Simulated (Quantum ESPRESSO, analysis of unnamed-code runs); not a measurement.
# Vibrations at B_Si-H in Si (Fd-3m) from displaced atoms (Quantum ESPRESSO)

Aim: the highest vibrational modes at B_Si-H in Si (Fd-3m), charge 0, from forces under small displacements. Model: a cell of 64 host atoms with 1 B put on a site of the host and 1 H added.

Program: Quantum ESPRESSO 7.5. Level of theory: Quantum ESPRESSO plane-wave DFT, PBE, PseudoDojo 0.4.1 SR PBE standard potentials; relaxation and finite-displacement force constants of a defect supercell. Results are calculated unless marked as measured.

### Step 1. The starting structure

The cell holds 65 atoms: 63 Si, 1 B and 1 H. Cell: a = 10.938 Å, b = 10.938 Å, c = 10.938 Å, α = 90.0°, β = 90.0°, γ = 90.0°. It derives from Si. Nearest the centre at fractional (0.438, 0.438, 0.562): H65 at 0.08 Å, B57 at 1.22 Å, Si16 at 1.23 Å, Si61 at 2.97 Å, Si12 at 2.98 Å, Si27 at 2.98 Å, Si42 at 2.99 Å, Si38 at 2.99 Å.

The host's cell was relaxed beforehand at this level; the supercell's shortest repeat is 10.9 Å, and it is sampled at the zone centre.

### Step 2. Relaxation

Harmonic modes want a structure without forces; the start is slightly displaced and has no symmetry.

pw.in

```
&CONTROL
  calculation = 'relax'
  prefix = 'pwscf'
  outdir = './tmp'
  pseudo_dir = './pseudo'
  tprnfor = .true.
  disk_io = 'low'
  nstep = 90
  forc_conv_thr = 0.00047
  etot_conv_thr = 0.0001
/
&SYSTEM
  ibrav = 0
  nat = 65
  ntyp = 3
  ecutwfc = 76
  nbnd = 136
  occupations = 'smearing'
  smearing = 'fd'
  degauss = 0.00073499
  nosym = .true.
/
&ELECTRONS
  conv_thr = 6d-08
  electron_maxstep = 100
  mixing_beta = 0.5
/
&IONS
  ion_dynamics = 'bfgs'
/
ATOMIC_SPECIES
Si    28.0850 Si.upf
B     10.8100 B.upf
H      1.0080 H.upf
CELL_PARAMETERS angstrom
  10.9377040506    0.0000000000    0.0000000000
   0.0000000000   10.9377040506    0.0000000000
   0.0000000000    0.0000000000   10.9377040506
ATOMIC_POSITIONS crystal
Si     0.0000016870    0.0004097005   -0.0003759535
Si    -0.0012213603    0.2493764631    0.2486400530
Si     0.2500824811    0.0018379752    0.2493249865
Si     0.2491490789    0.2506717709    0.0004894359
Si     0.1251445654    0.1237239533    0.1249598840
Si     0.1259535409    0.3731565402    0.3743724244
Si     0.3723926575    0.1232315241    0.3724742391
Si     0.3746775953    0.3732618201    0.1253720128
Si     0.0002149689   -0.0002563577    0.4965485082
Si    -0.0007387650    0.2499334857    0.7501553923
Si     0.2479015672   -0.0006551923    0.7486580560
Si     0.2488907582    0.2514549195    0.4988925445
Si     0.1249553996    0.1262128549    0.6241996486
Si     0.1248468116    0.3751514909    0.8750874705
Si     0.3733199548    0.1251044189    0.8768634945
Si     0.3643912058    0.3808927999    0.6258184123
Si    -0.0008797144    0.5027433772    0.0010453652
Si    -0.0016447084    0.7501021918    0.2507908738
Si     0.2497411036    0.5009365452    0.2499087779
Si     0.2509150653    0.7519727942   -0.0009266052
Si     0.1252785849    0.6243646186    0.1251745363
Si     0.1233718779    0.8742055441    0.3747309363
Si     0.3762325675    0.6265705609    0.3731849100
Si     0.3739102251    0.8758871653    0.1222675896
Si    -0.0006351925    0.4998665804    0.5017238741
Si     0.0009454506    0.7495512585    0.7494945339
Si     0.2496568813    0.5020893728    0.7494130053
Si     0.2495835318    0.7504835417    0.4998343751
Si     0.1247294438    0.6234721650    0.6249841994
Si     0.1243916714    0.8765992311    0.8758956475
Si     0.3749668894    0.6259166197    0.8745339019
Si     0.3764428892    0.8749925950    0.6258000523
Si     0.4982296651    0.0004754381   -0.0023152082
Si     0.4972087438    0.2495824395    0.2487658366
Si     0.7502249825    0.0030784659    0.2488593723
Si     0.7491443219    0.2502816916    0.0006761199
Si     0.6247580762    0.1247175865    0.1259633598
Si     0.6257130029    0.3735824139    0.3748914105
Si     0.8750483925    0.1235538766    0.3753563441
Si     0.8738233959    0.3763330952    0.1252643323
Si     0.5001224752   -0.0008105380    0.4998373381
Si     0.4972602848    0.2484483844    0.7504975996
Si     0.7470808768    0.0011610415    0.7476053981
Si     0.7510377934    0.2488404828    0.5010683107
Si     0.6251795869    0.1228923800    0.6267130863
Si     0.6269771615    0.3749097550    0.8746243504
Si     0.8747807580    0.1236626732    0.8765066052
Si     0.8742554764    0.3749297973    0.6239120709
Si     0.4991414015    0.4982477239    0.0017239486
Si     0.4997886838    0.7513246678    0.2500182734
Si     0.7490476929    0.4995519829    0.2492316975
Si     0.7500109151    0.7494853579   -0.0004113135
Si     0.6231094186    0.6238934891    0.1272683795
Si     0.6240794688    0.8735544126    0.3754626103
Si     0.8769299373    0.6230059467    0.3747140325
Si     0.8741332012    0.8725849326    0.1260078807
B      0.4998392447    0.5004898778    0.4948413890
Si     0.5006236924    0.7492604060    0.7498040221
Si     0.7484801278    0.4983322330    0.7518315524
Si     0.7493045551    0.7504000113    0.4999536597
Si     0.6243950122    0.6243033808    0.6258640971
Si     0.6245860179    0.8747923097    0.8750304747
Si     0.8766134670    0.6259332548    0.8755246991
Si     0.8742271165    0.8731047640    0.6263021882
H      0.4441269424    0.4365351604    0.5662157056
K_POINTS gamma
```

Started as:

```console
$ OMP_NUM_THREADS=1 mpirun -n 4 pw.x -in pw.in > pw.out
```

Log:

```text
[shortened: banners, details of potentials and solvers, and blank lines are left out]
     gamma-point specific algorithms are used
     bravais-lattice index     =            0
     lattice parameter (alat)  =      20.6693  a.u.
     unit-cell volume          =    8830.2928 (a.u.)^3
     number of atoms/cell      =           65
     number of atomic types    =            3
     number of electrons       =       256.00
     number of Kohn-Sham states=          136
     kinetic-energy cutoff     =      76.0000  Ry
     charge density cutoff     =     304.0000  Ry
     scf convergence threshold =      6.0E-08
     mixing beta               =       0.5000
     number of iterations used =            8  plain     mixing
     energy convergence thresh.=      1.0E-04
     force convergence thresh. =      4.7E-04
     Exchange-correlation= PBE
                           (   1   4   3   4   0   0   0)
     nstep                     =           90
     crystal axes: (cart. coord. in units of alat)
               a(1) = (   1.000000   0.000000   0.000000 )
               a(2) = (   0.000000   1.000000   0.000000 )
               a(3) = (   0.000000   0.000000   1.000000 )
     PseudoPot. # 1 for Si read from file:
     Si.upf
     Pseudo is Norm-conserving + core correction, Zval =  4.0
     PseudoPot. # 2 for B  read from file:
     B.upf
     Pseudo is Norm-conserving + core correction, Zval =  3.0
     PseudoPot. # 3 for H  read from file:
     H.upf
     Pseudo is Norm-conserving, Zval =  1.0
     atomic species   valence    mass     pseudopotential
     Si                4.00    28.08500     Si( 1.00)
     B                 3.00    10.81000     B ( 1.00)
     H                 1.00     1.00800     H ( 1.00)
     No symmetry found
     site n.     atom                  positions (alat units)
         1        Si     tau(   1) = (   0.0000017   0.0004097  -0.0003760  )
         2        Si     tau(   2) = (  -0.0012214   0.2493765   0.2486401  )
         3        Si     tau(   3) = (   0.2500825   0.0018380   0.2493250  )
         4        Si     tau(   4) = (   0.2491491   0.2506718   0.0004894  )
[...]
number of k points=     1  Fermi-Dirac smearing, width (Ry)=  0.0007
                       cart. coord. in units 2pi/alat
        k(    1) = (   0.0000000   0.0000000   0.0000000), wk =   2.0000000
     Dense  grid:   395212 G-vectors     FFT dimensions: ( 120, 120, 120)
     starting charge     255.9611, renormalised to     256.0000
     Self-consistent Calculation
     iteration #  1     ecut=    76.00 Ry     beta= 0.50
     total energy              =    -539.39639209 Ry
     estimated scf accuracy    <       2.00396155 Ry
     iteration #  2     ecut=    76.00 Ry     beta= 0.50
     total energy              =    -539.38049272 Ry
     estimated scf accuracy    <       0.43030545 Ry
     iteration #  3     ecut=    76.00 Ry     beta= 0.50
     total energy              =    -539.40714392 Ry
     estimated scf accuracy    <       0.09666317 Ry
[...]
estimated scf accuracy    <       0.00000040 Ry
[... 227 further cycles ...]
     iteration #  5     ecut=    76.00 Ry     beta= 0.50
     total energy              =    -539.62192241 Ry
     estimated scf accuracy    <          7.7E-09 Ry
     iteration #  6     ecut=    76.00 Ry     beta= 0.50
     total energy              =    -539.62192241 Ry
     estimated scf accuracy    <          8.4E-10 Ry
     iteration #  7     ecut=    76.00 Ry     beta= 0.50
     End of self-consistent calculation
          k = 0.0000 0.0000 0.0000 ( 49493 PWs)   bands (ev):
    -5.8371  -4.9147  -4.7861  -4.7528  -4.7524  -4.7295  -4.7286  -4.0585
    -3.8857  -3.8548  -3.8542  -3.8212  -3.8056  -3.8055  -3.7989  -3.7987
    -3.7842  -3.7595  -3.7588  -3.5776  -3.5269  -3.5179  -3.5171  -2.0078
    -1.8499  -1.7729  -1.7727  -1.7338  -1.7337  -1.6972  -1.6313  -1.6175
[...]
the Fermi energy is     6.2118 ev
!    total energy              =    -539.62192241 Ry
     estimated scf accuracy    <          3.5E-10 Ry
     smearing contrib. (-TS)   =      -0.00000000 Ry
     internal energy E=F+TS    =    -539.62192241 Ry
     The total energy is F=E-TS. E is the sum of the following terms:
     one-electron contribution =     150.71732890 Ry
     hartree contribution      =      37.45114073 Ry
     xc contribution           =    -197.34260153 Ry
     ewald contribution        =    -530.44779050 Ry
     convergence has been achieved in   7 iterations
     Forces acting on atoms (cartesian axes, Ry/au):
     atom    1 type  1   force =     0.00017349    0.00005130   -0.00005122
     atom    2 type  1   force =    -0.00007811    0.00001051   -0.00025761
     atom    3 type  1   force =    -0.00004353    0.00014841   -0.00014792
     atom    4 type  1   force =    -0.00000135    0.00001450   -0.00027776
[...]
Total force =     0.001883     Total SCF correction =     0.000034
     Energy error            =      6.4E-06 Ry
     Gradient error          =      5.3E-04 Ry/Bohr
     number of scf cycles    =  28
     number of bfgs steps    =  27
     energy             old  =    -539.6219159765 Ry
     energy             new  =    -539.6219224085 Ry
     CASE: energy            _new < energy            _old
     new trust radius        =       0.0110200520 bohr
     new conv_thr            =       0.0000000006 Ry
ATOMIC_POSITIONS (crystal)
Si              -0.0007307614        0.0000008808       -0.0001941514
Si              -0.0006600004        0.2502937188        0.2505558516
Si               0.2500600374       -0.0001266775        0.2503432860
Si               0.2492010941        0.2496981875        0.0014096607
[...]
Self-consistent Calculation
     iteration #  1     ecut=    76.00 Ry     beta= 0.50
     total energy              =    -539.62192872 Ry
     estimated scf accuracy    <       0.00000497 Ry
     iteration #  2     ecut=    76.00 Ry     beta= 0.50
     total energy              =    -539.62192902 Ry
     estimated scf accuracy    <       0.00000105 Ry
     iteration #  3     ecut=    76.00 Ry     beta= 0.50
     total energy              =    -539.62192912 Ry
     estimated scf accuracy    <       0.00000037 Ry
[...]
estimated scf accuracy    <       0.00000005 Ry
     iteration #  5     ecut=    76.00 Ry     beta= 0.50
     total energy              =    -539.62192919 Ry
     estimated scf accuracy    <          4.7E-09 Ry
     iteration #  6     ecut=    76.00 Ry     beta= 0.50
     total energy              =    -539.62192919 Ry
     estimated scf accuracy    <          1.6E-09 Ry
     iteration #  7     ecut=    76.00 Ry     beta= 0.50
     End of self-consistent calculation
          k = 0.0000 0.0000 0.0000 ( 49493 PWs)   bands (ev):
    -5.8371  -4.9147  -4.7859  -4.7528  -4.7525  -4.7294  -4.7288  -4.0584
    -3.8854  -3.8549  -3.8544  -3.8215  -3.8056  -3.8055  -3.7992  -3.7990
    -3.7846  -3.7591  -3.7585  -3.5776  -3.5268  -3.5178  -3.5170  -2.0070
    -1.8503  -1.7730  -1.7727  -1.7338  -1.7337  -1.6972  -1.6312  -1.6176
[...]
the Fermi energy is     6.2117 ev
!    total energy              =    -539.62192919 Ry
     estimated scf accuracy    <          4.8E-10 Ry
     smearing contrib. (-TS)   =      -0.00000000 Ry
     internal energy E=F+TS    =    -539.62192919 Ry
     The total energy is F=E-TS. E is the sum of the following terms:
     one-electron contribution =     150.71763936 Ry
     hartree contribution      =      37.45095075 Ry
     xc contribution           =    -197.34268369 Ry
     ewald contribution        =    -530.44783561 Ry
     convergence has been achieved in   7 iterations
     Forces acting on atoms (cartesian axes, Ry/au):
     atom    1 type  1   force =     0.00027114    0.00006050   -0.00007341
     atom    2 type  1   force =     0.00001280   -0.00006008   -0.00028888
     atom    3 type  1   force =    -0.00009315    0.00021264   -0.00013274
     atom    4 type  1   force =    -0.00007226    0.00000859   -0.00007204
[...]
Total force =     0.001703     Total SCF correction =     0.000040
     Energy error            =      6.8E-06 Ry
     Gradient error          =      3.8E-04 Ry/Bohr
     bfgs converged in  29 scf cycles and  28 bfgs steps
     (criteria: energy <  1.0E-04 Ry, force <  4.7E-04 Ry/Bohr)
     End of BFGS Geometry Optimization
     Final energy             =    -539.6219291871 Ry
Begin final coordinates
ATOMIC_POSITIONS (crystal)
Si              -0.0007307614        0.0000008808       -0.0001941514
Si              -0.0006600004        0.2502937188        0.2505558516
Si               0.2500600374       -0.0001266775        0.2503432860
Si               0.2492010941        0.2496981875        0.0014096607
[...]
End final coordinates
   JOB DONE.
```

Wall time 23 min (4 MPI ranks of Arm Neoverse V2, shared host); peak memory 2.1 GiB.

Relaxation path (22 of 29):

| step | energy less that of the first step (eV) |
| --- | --- |
| 0 | 0.0000 |
| 1 | -1.5546 |
| 3 | -2.4410 |
| 4 | -2.5176 |
| 5 | -2.5706 |
| 7 | -2.6128 |
| 8 | -2.6200 |
| 9 | -2.6253 |
| 11 | -2.6307 |
| 12 | -2.6329 |
| 13 | -2.6347 |
| 15 | -2.6367 |
| 16 | -2.6372 |
| 17 | -2.6375 |
| 19 | -2.6378 |
| 20 | -2.6379 |
| 21 | -2.6380 |
| 23 | -2.6382 |
| 24 | -2.6383 |
| 25 | -2.6384 |
| 27 | -2.6386 |
| 28 | -2.6387 |

The atoms that moved most (Å):

| atom | dx | dy | dz | length |
| --- | --- | --- | --- | --- |
| Si16 | -0.055 | -0.231 | 0.156 | 0.285 |
| B57 | 0.178 | 0.173 | -0.123 | 0.278 |
| Si38 | -0.102 | 0.176 | 0.088 | 0.222 |
| Si23 | 0.140 | -0.111 | 0.112 | 0.211 |
| Si61 | -0.086 | -0.080 | -0.172 | 0.208 |
| H65 | 0.051 | 0.087 | -0.107 | 0.147 |
| Si44 | -0.060 | 0.071 | -0.029 | 0.097 |
| Si34 | 0.043 | 0.064 | 0.053 | 0.093 |

From the first step to the last the energy fell by 2.639 eV, and the largest move was 0.28 Å (Si16).

### Step 3. Displaced atoms

Forces at +u and −u give one row of force constants by a central difference; the threshold is tighter, since small differences of forces are read.

6 atoms, those nearest to the centre (Si16, Si23, Si38, B57, Si61 and H65) are moved by ±0.015 Å along x, y and z, one at a time: 36 runs. The first:

pw.in

```
&CONTROL
  calculation = 'scf'
  prefix = 'pwscf'
  outdir = './tmp'
  pseudo_dir = './pseudo'
  tprnfor = .true.
  disk_io = 'low'
/
&SYSTEM
  ibrav = 0
  nat = 65
  ntyp = 3
  ecutwfc = 76
  nbnd = 136
  occupations = 'smearing'
  smearing = 'fd'
  degauss = 0.00073499
  nosym = .true.
/
&ELECTRONS
  conv_thr = 1d-09
  electron_maxstep = 100
  mixing_beta = 0.5
  startingpot = 'file'
  startingwfc = 'file'
/
ATOMIC_SPECIES
Si    28.0850 Si.upf
B     10.8100 B.upf
H      1.0080 H.upf
CELL_PARAMETERS angstrom
  10.9377040506    0.0000000000    0.0000000000
   0.0000000000   10.9377040506    0.0000000000
   0.0000000000    0.0000000000   10.9377040506
ATOMIC_POSITIONS crystal
Si    -0.0007307614    0.0000008808   -0.0001941514
Si    -0.0006600004    0.2502937188    0.2505558516
[... 13 atom lines left out ...]
Si     0.3607071004    0.3597413855    0.6401137599
[... 6 atom lines left out ...]
Si     0.3890042995    0.6164397758    0.3834224916
[... 14 atom lines left out ...]
Si     0.6164226441    0.3896863252    0.3829656302
[... 18 atom lines left out ...]
B      0.5161528452    0.5163520793    0.4835642843
[... 3 atom lines left out ...]
Si     0.6165330005    0.6169794649    0.6101193078
[... 3 atom lines left out ...]
H      0.4488278663    0.4445085326    0.5564579611
K_POINTS gamma
```

Log:

```text
[shortened: banners, details of potentials and solvers, and blank lines are left out]
[banner, memory and clock lines left out]
     gamma-point specific algorithms are used
     bravais-lattice index     =            0
     lattice parameter (alat)  =      20.6693  a.u.
     unit-cell volume          =    8830.2928 (a.u.)^3
     number of atoms/cell      =           65
     number of atomic types    =            3
     number of electrons       =       256.00
     number of Kohn-Sham states=          136
     kinetic-energy cutoff     =      76.0000  Ry
     charge density cutoff     =     304.0000  Ry
     scf convergence threshold =      1.0E-09
     mixing beta               =       0.5000
     number of iterations used =            8  plain     mixing
     Exchange-correlation= PBE
                           (   1   4   3   4   0   0   0)
     crystal axes: (cart. coord. in units of alat)
               a(1) = (   1.000000   0.000000   0.000000 )
[...]
The initial density is read from file :
     ./tmp/pwscf.save/charge-density
     Self-consistent Calculation
     iteration #  1     ecut=    76.00 Ry     beta= 0.50
     total energy              =    -539.62094915 Ry
     estimated scf accuracy    <       0.00256391 Ry
     iteration #  2     ecut=    76.00 Ry     beta= 0.50
[...]
total energy              =    -539.62182029 Ry
     estimated scf accuracy    <          1.7E-09 Ry
     iteration # 13     ecut=    76.00 Ry     beta= 0.50
[...]
k = 0.0000 0.0000 0.0000 ( 49493 PWs)   bands (ev):
    -5.8375  -4.9192  -4.7868  -4.7529  -4.7514  -4.7292  -4.7287  -4.0661
[...]
the Fermi energy is     6.2141 ev
!    total energy              =    -539.62182029 Ry
     estimated scf accuracy    <          3.9E-10 Ry
[...]
convergence has been achieved in  13 iterations
     Forces acting on atoms (cartesian axes, Ry/au):
     atom    1 type  1   force =     0.00024700    0.00009405   -0.00010713
[...]
Total force =     0.009540     Total SCF correction =     0.000038
```

It took 73 s on 4 MPI ranks; peak memory 2 GiB.

Force on H65 when it is itself moved (eV/Å):

| move | Fx | Fy | Fz |
| --- | --- | --- | --- |
| −x | 0.0573 | 0.0659 | -0.0695 |
| +x | -0.0761 | -0.0555 | 0.0525 |
| −y | 0.0508 | 0.0740 | -0.0706 |
| +y | -0.0707 | -0.0635 | 0.0543 |
| −z | -0.0710 | -0.0576 | 0.0608 |
| +z | 0.0509 | 0.0673 | -0.0779 |

The 36 runs took 37 min together.

### Step 4. The modes

The force constants among the moved atoms are symmetrised, corrected on the diagonal by the sum over all atoms, weighted by the masses and diagonalised.

Frequencies (cm⁻¹): 231, 237, 238, 305, 307, 331, 342, 357, 357, 369, 370, 373, 389, 394, 540, 639, 641, 1868.

The highest, neighbours within 1.3 cm⁻¹ together:

| mode (cm⁻¹) | modes | mostly on | share |
| --- | --- | --- | --- |
| 1868 | 1 | H65 | 0.98 |
| 641 | 1 | B57 | 0.81 |
| 639 | 1 | B57 | 0.81 |
| 540 | 1 | B57 | 0.76 |
| 394 | 1 | H65 | 0.50 |
| 389 | 1 | H65 and 2 Si | 1.00 |
| 373 | 1 | 4 Si atoms | 0.98 |
| 370 | 2 | Si16 | 0.92 |

With one mass changed (modes that lie mostly on that atom and can be followed):

| atom | new mass (u) | mode (cm⁻¹) | with the new mass (cm⁻¹) | old over new |
| --- | --- | --- | --- | --- |
| H65 | 2.014 | 1868 | 1333 | 1.402 |

### Step 5. Outcome

```
atoms displaced      : 6
highest modes        : 1868, 641, 639, 540 cm⁻¹
highest mode lies on : H65, share 0.98
```

**Reading.** The highest mode lies at 1868 cm⁻¹, with a share of 0.98 on H65. In the relaxed cell the nearest neighbours of H65 are B57 at 1.34 Å, Si16 at 1.63 Å and Si61 at 2.70 Å. A mass of 2.01 u on H65 moves the 1868 cm⁻¹ mode to 1333 cm⁻¹, a ratio of 1.402 against 1.414 for the atom alone on a fixed wall. The host's spectrum isn't part of this session; modes inside it are discrete here only because the other atoms are held. The runs told in this session's steps took 60 min of wall time together, on 4 MPI ranks. Limits: harmonic modes at zero temperature, one cell at the zone centre, and PBE's own bond lengths, which move frequencies by a few per cent; hydrogen in a bridge or a short hydrogen bond is strongly anharmonic, and modes on the outer displaced atoms depend on the cut.

[Logs are printed without paths, hosts, clocks, repeated set-up lines and the standing remarks that a program may print on its own settings, such as how far it seeks lower states.]

[Hosts, paths, dates, database ids (printed as entryN), source tags and the programs' standing remarks are cut or masked in the printed files.]
